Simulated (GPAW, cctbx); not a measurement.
## Ge under hydrostatic strain (PBE): the mean inner potential

Strain changes the phase that electron holography measures. Question: does V₀ of Ge scale with the atom density n, as it must for free atoms?

Ge (Fd-3m, 8 atoms in the cube) is run at 7 fixed lattice constants; settings at the smallest: PBE, 600 eV, 7×7×7 k-points, Fermi–Dirac width 0.02 eV. All densities: GPAW, PBE, all-electron density rebuilt from PAW, static atoms, no spin–orbit coupling; “free” means superposed spherical PBE atoms. V₀ of the crystal comes from an unrelaxed slab of 16 atoms, normal [001] (PBE, 500 eV, 3×3×1 k-points, Fermi–Dirac width 0.02 eV).

```
 a (Å)  n (atoms per 100 Å³)  V₀ free (V)  V₀ crystal (V)
5.5296                 4.732        16.66           15.61
5.6160                 4.517        15.90           14.90
5.6909                 4.341        15.28           14.29
5.7600                 4.186        14.73           13.76
5.8349                 4.027        14.18           13.23
5.9904                 3.722        13.10           12.14
```

**Problem.** Fit V₀ of the crystal against n and predict it at a = 5.9098 Å.

Take x = n − 4.2. Least squares by hand for V₀ = A + B·x, n = 6: Σx = 0.3250, Σy = 83.930, Σx² = 0.66200, Σxy = 6.758. B = (nΣxy − ΣxΣy)/(nΣx² − (Σx)²) = 3.433, A = (Σy − BΣx)/n = 13.802. Residuals: -0.02, +0.01, 0.00, +0.01, +0.02, -0.02 V.

At x = -0.324 the line gives 12.69 V.

The withheld run gives 12.69 V: the line misses by 0.00 V, on a range of 3.47 V across the series. Its full row: a (Å) 5.9098, n (atoms per 100 Å³) 3.876, V₀ free (V) 13.64, V₀ crystal (V) 12.69.

Free atoms give V₀ ∝ n exactly (3.520 V per unit of n). The crystal follows n^1.05, close to proportion. Bonding and surfaces lower V₀ by 7 % at the largest cell and 6 % at the smallest. The slab's surface dipoles are part of these values.

Wall times in the study that this comes from, which may hold more runs than are used here (Ge), on shared hosts:

| program | run | level | atoms | k-mesh | cutoff | hardware | runs | wall time |
| --- | --- | --- | --- | --- | --- | --- | --- | --- |
| GPAW | SCF and density | PBE | 2 | 7×7×7 | 600 eV | 4 MPI ranks of AMD EPYC (Zen 3) | 1 | 19 s |
| cctbx | structure factors | – | – | – | – | 1 thread of AMD EPYC (Zen 3) | 1 | 1.2 s |
| GPAW | slab of the crystal | PBE | – | 3×3×1 | 500 eV | 4 MPI ranks of AMD EPYC (Zen 3) | 1 | 2.2 min |
| GPAW | SCF and density | PBE | 2 | 7×7×7 | 600 eV | 4 MPI ranks of Arm Neoverse V2 | 6 | 4.2 to 4.7 s each |
| cctbx | structure factors | – | – | – | – | 1 thread of Arm Neoverse V2 | 6 | 0.27 to 0.3 s each |
| GPAW | slab of the crystal | PBE | – | 3×3×1 | 500 eV | 4 MPI ranks of Arm Neoverse V2 | 6 | 54 to 65 s each |

Each time is that of one step. Some steps read the files of earlier runs, which need not all be listed here.

[Logs are printed without paths, hosts, clocks, repeated set-up lines and the standing remarks that a program may print on its own settings, such as how far it seeks lower states.]
